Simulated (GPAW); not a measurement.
# B chain with an Ag atom on top of one atom: current against bias, fitted and tested on a withheld row

System: B chain with an Ag atom on top of one atom, 13 B and 1 Ag in the cell. Cell as run: a = 9.000, b = 9.000, c = 20.150 Å, angles 90.0, 90.0, 90.0°, 14 atoms. From the study “A B chain with an Ag atom on top of one atom: transmission at several levels”.

Method: GPAW LCAO, PAW setups; Landauer transmission from Green's functions with principal layers (ASE), zero bias; GPAW LCAO, PAW setups; Landauer transmission from Green's functions with principal layers (ASE), zero bias (GPAW 26.7.0). Settings shared by all rows: DZP basis, PBE, grid spacing 0.2 Å, smearing width 0.1 eV, energies (-2, 2, 0.05) eV, broadening 0.0001 eV, 1×1×4 SCF mesh, 18 k-points along the leads, period 6.2 Å, temperature 300 K. The geometry was built from estimated bond lengths and not relaxed, so the numbers describe this model structure. The currents use the zero-bias T(E) throughout, which holds only while the bias is small against the distance to the nearest feature.

Current through one cell, from the zero-bias transmission. not self-consistent under bias; the bias window is split evenly.

The table, with one value held back:

| bias (V) | current (μA) |
| --- | --- |
| 0.1 | 14.8 |
| 0.2 | 29.5 |
| 0.5 | 73.7 |
| 1 | ? |
| 1.5 | 215.6 |
| 2 | 267.9 |

Q: Choose a law, fit it, and give the withheld current (bias = 1 V).

**Law.** With a transmission fixed at zero bias and a window split evenly, the current is odd in the bias: the first term is the conductance and the next ones follow the change of the transmission across the window. In symbols, I = c1 V + c3 V³ + c5 V⁵, with current in μA.

**Fit.** Least squares on 5 rows gives c1 = 147.358, c3 = 0.62611 and c5 = -0.99452.

| bias (V) | computed | fit | computed − fit |
| --- | --- | --- | --- |
| 0.1 | 14.8 | 14.74 | 0.06 |
| 0.2 | 29.5 | 29.48 | 0.02 |
| 0.5 | 73.7 | 73.73 | -0.03 |
| 1.5 | 215.6 | 215.60 | 0.00 |
| 2 | 267.9 | 267.90 | 0.00 |

In this fit the linear term is a conductance of 1.9 G₀ (G₀ = 77.48 μS).

**Prediction.** At bias = 1 V the law predicts 146.99 μA. The computed value is 146.2 μA, 0.79 below the prediction (0.5 % of it). The row lies between fitted rows, so this is an interpolation. The miss is 24 times the rms residual of the fit, 0.03.

Run time: 39 s on 1 thread of Arm Neoverse V1, shared host (GPAW, transmission, PBE, LCAO, AgB13, 14 atoms, k-mesh 1×1×4, basis dzp, transverse mesh 1×1).

[Hosts, paths, dates, database ids (printed as entryN), source tags and the programs' standing remarks are cut or masked in the printed files.]
